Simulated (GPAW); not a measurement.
Records of electronic-structure calculations.

### 1T-MnBr2 monolayer in an electric field

The cell holds 3 atoms: 2 Br and 1 Mn. Cell: a = 3.895 Å, b = 3.895 Å, c = 19.016 Å, α = 90.0°, β = 90.0°, γ = 120.0°. Vacuum lies along c.

* method: GPAW, PAW setups; slab in vacuum (and 2 further levels or steps)
* program: GPAW 26.7.0
* settings of one run: mode pw, cutoff 400 eV, PBE, k mesh (9, 9), fermi-dirac smearing, smearing width 0.05 eV, nbands 160, dipole on, probe 5.8 Å, vac 8 Å, collinear spin, starting moments 0 4 0 μB
* cost: 10 runs, 23 min in all on 1 thread of Intel Xeon 6975P-C (Granite Rapids), shared host (the runs of this entry)
* notes: One magnetic start was tried; another order may lie lower. The layer’s cell and atoms come from the relaxation; spin-orbit coupling and temperature are left out.
* work function, both faces (Fermi level placed in the gap by the smearing): 5.19 eV
* ionisation energy from the upper face (highest filled level on the mesh): 5.98 eV
* electron affinity from the upper face (lowest empty Kohn-Sham level on the mesh): 4.38 eV
* dipole along the normal: -2.9e-5 e Å, near the numerical noise
* induced dipole per field: 0.330 e Å per V/Å
* out-of-plane polarisability per area, α/(ε0 A): 4.55 Å

The field induces 0.330 e Å per V/Å, a polarisable thickness α/(ε0 A) of 4.55 Å beside 3.02 Å between the outermost nuclei. A perfect conductor would give the distance between its two image planes; a dielectric of thickness t gives t(1 - 1/ε). The levels nearest the Fermi level on the mesh lie 1.61 eV apart, so the slab is gapped there: the smearing puts the Fermi level inside the gap, and from either face the ionisation energy is the work function plus 0.79 eV. Both are Kohn-Sham levels on the mesh, and semilocal gaps are too small, so the affinity tends to come out too large and the ionisation energy too small.

[Hosts, paths, dates, database ids (printed as entryN), source tags and the programs' standing remarks are cut or masked in the printed files.]
